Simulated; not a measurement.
# Honeycomb BP monolayer in a perpendicular field, part 3 of 3

What dipole does a perpendicular field induce in the honeycomb BP monolayer, and does the gap follow? A positive field points along +c.

Plane-wave DFT, PBE-D3(BJ), built-in PAW (set soft_1); PAW set soft_1.

So far, gap along the path (eV): step 3 (single point, field 0) 0.888; step 4 (field 0.1 V/Å) 0.888.

### 5. Atoms held, field -0.1 V/Å

Contents of input.yaml:

```yaml
crystal:
  lattice:
    - [3.2056610586, 0.0, 0.0]
    - [-1.6028305293, 2.7761839127, 0.0]
    - [0.0, 0.0, 18.0]
  atoms:
    - { symbol: P, position: [0.6666666667, 0.3333333333, 0.5] }
    - { symbol: B, position: [0.3333333333, 0.6666666667, 0.5] }
kpoints:
  mp_grid: { grid: [18, 18, 1] }
  band_path:
    path: [[0, 0, 0], [0.5, 0, 0], [0.33333333, 0.33333333, 0], [0, 0, 0]]
    npoints: 16
hamiltonian:
  xc: pbe
  dispersion: d3bj
  pseudopotentials: { kind: paw, paw: { folder: soft_1 } }
scf:
  occupations: { method: fermi_dirac, width: 0.02585 }
  convergence: { dr2_threshold: 1.0e-10 }
efield:
  axis: 3
  dipole_correction: true
  ramp_position: 0.9167
  ramp_width: 0.1667
  amplitude: -0.1
output:
  write_potential: true
  write_density: true
  volumetric_format: npy
```

The run is started by

```
$ dft run input.yaml --threads 2 --pin off --max-ram 3072MiB --backend cpu --events-out ev --progress --plain --runs-dir out
```

Numbers of over 12 decimals in the logs are rounded to 6 here.

The program printed:

```text
[...]
Crystal: 2 atoms, lattice volume = 160.191 Å³
Basis set: ecut = 420 eV, 3169 PW (Γ)
Bands: 8, of which v1, the nominal top of the filled ones, is band 4 counted from 1 (3 counted from 0)
Symmetry: 6 space group operations
k-points: 37 of 324 (time reversal used)
[...]
Free energy (F): -911.943166 eV
[...]
Internal energy: -911.943166 eV  (E = F + TS)
E sigma→0 (E₀):  -911.943166 eV
Fermi energy:    -2.610868 eV
Dipole field:    D = -0.014826 V/Å  (p = -0.013125 e·Å, saw-weighted, corrected)
Work function:   not extracted (applied field tilts the vacuum); planar V_es + V_field profile in the machine report
[...]
--- Band table (eV; the first three rows and the last of 37) ---
[...]
[key lines of the parts left out:]
SCF converged after 10 iterations
```

It took 3.2 s on 2 threads of Intel Xeon 6975P-C (Granite Rapids), shared host; peak memory 0.43 GiB.

The dipole is -0.0131 e·Å, and the gap 0.888 eV.

### 6. Response, atoms held

This step: plane-wave DFT, PBE-D3(BJ), built-in PAW (set soft_1); response to a field along the normal, atoms held; PAW set soft_1.

The dipoles give the slope, and the difference of two potentials shows where the field is screened.

Numbers from this step:

```yaml
equivalent_conductor_thickness_p_eps_0ae: 2.669 Å
distance_between_the_outer_atoms: 0 Å
```

The dipole of the cell by applied field:

```
applied field (V/Å)  dipole of the cell (e·Å)
            -0.1000                   -0.0131
             0.0000                    1.7e-7
             0.1000                    0.0131
```

Local field over the applied field, running mean. From the potentials at -0.1 and 0.1 V/Å; running mean over 2.5 Å. Local field over applied field against z:

```
z (Å)  local field over applied field
 4.03                           1.000
 4.32                           0.999
 4.61                           0.998
 4.90                           0.996
 5.04                           0.995
 5.33                           0.990
 5.62                           0.980
 5.90                           0.963
 6.19                           0.934
 6.48                           0.887
 6.77                           0.816
 7.06                           0.724
 7.20                           0.673
 7.49                           0.568
 7.78                           0.466
 8.06                           0.368
 8.35                           0.276
 8.64                           0.204
 8.93                           0.170
 9.07                           0.170
 9.36                           0.204
 9.65                           0.276
 9.94                           0.368
10.22                           0.466
10.51                           0.568
10.80                           0.673
10.94                           0.724
11.23                           0.816
11.52                           0.887
11.81                           0.934
12.10                           0.963
12.38                           0.980
12.67                           0.990
12.96                           0.995
13.10                           0.996
13.39                           0.998
13.68                           0.999
13.97                           1.000
```

Electrons, planar mean, per unit field. Table of induced electron density by z:

z (Å), induced electron density (e/Å³ per V/Å) and a bar from the least value:
```
     4.03    0.00000 ###############
     4.32    0.00000 ###############
     4.61    0.00001 ###############
     4.90    0.00001 ###############
     5.04    0.00002 ###############
     5.33    0.00004 ###############
     5.62    0.00008 ###############
     5.90    0.00017 ################
     6.19    0.00031 ################
     6.48    0.00058 #################
     6.77    0.00102 ###################
     7.06    0.00173 #####################
     7.20    0.00219 #######################
     7.49    0.00323 ###########################
     7.78    0.00401 ##############################
     8.06    0.00373 #############################
     8.35    0.00190 ######################
     8.64   -0.00022 ##############
     8.93   -0.00029 ##############
     9.07    0.00029 ################
     9.36    0.00022 ################
     9.65   -0.00190 ########
     9.94   -0.00373 #
    10.22   -0.00401 
    10.51   -0.00323 ###
    10.80   -0.00219 #######
    10.94   -0.00173 #########
    11.23   -0.00102 ###########
    11.52   -0.00058 #############
    11.81   -0.00031 ##############
    12.10   -0.00017 ##############
    12.38   -0.00008 ###############
    12.67   -0.00004 ###############
    12.96   -0.00002 ###############
    13.10   -0.00001 ###############
    13.39   -0.00001 ###############
    13.68    0.00000 ###############
    13.97    0.00000 ###############
```

The smaller of the gaps on the path and on the k-mesh, counted as 0 under 0.03 eV. The gap stays at 0.888 eV for applied field from -0.1 to 0.1 V/Å.

By hand: between -0.1 and 0.1 V/Å the dipole changes by 0.02625 e·Å, a slope of 0.1313 e·Å²/V. A perfect conductor of thickness t has p = ε₀AEt, so t = 180.95 × 0.1313 / 8.900 = 2.67 Å (e/ε₀ = 180.95 V·Å, A in Å²).

The induced dipole is that of a conductor 2.67 Å thick.

### 7. Summary of results

| Quantity | Value |
| --- | --- |
| gap without field | 0.888 eV |
| ionisation energy, upper face | 5.11 eV |
| electron affinity, upper face | 4.22 eV |
| equivalent conductor thickness, atoms held | 2.67 Å |

In words: The induced dipole equals that of a perfect conductor 2.67 Å thick, for a flat layer of atoms; an out-of-plane ε follows only once a thickness t is chosen, by 1 − 1/ε = 2.67 Å / t. The gap stays within 0.01 eV of 0.89 eV over the fields run, up to 0.1 V/Å in size. Semilocal functionals give gaps that are too small, and excitons are not included.

[Logs are printed without paths, hosts, clocks, repeated set-up lines and the standing remarks that a program may print on its own settings, such as how far it seeks lower states.]

[Hosts, paths, dates, database ids (printed as entryN), source tags and the programs' standing remarks are cut or masked in the printed files.]

[Maps of the electrostatic potential energy from the program leave out the sawtooth potential of an applied field or a dipole correction, so their vacuum need not be flat; planar profiles and work functions include it.]
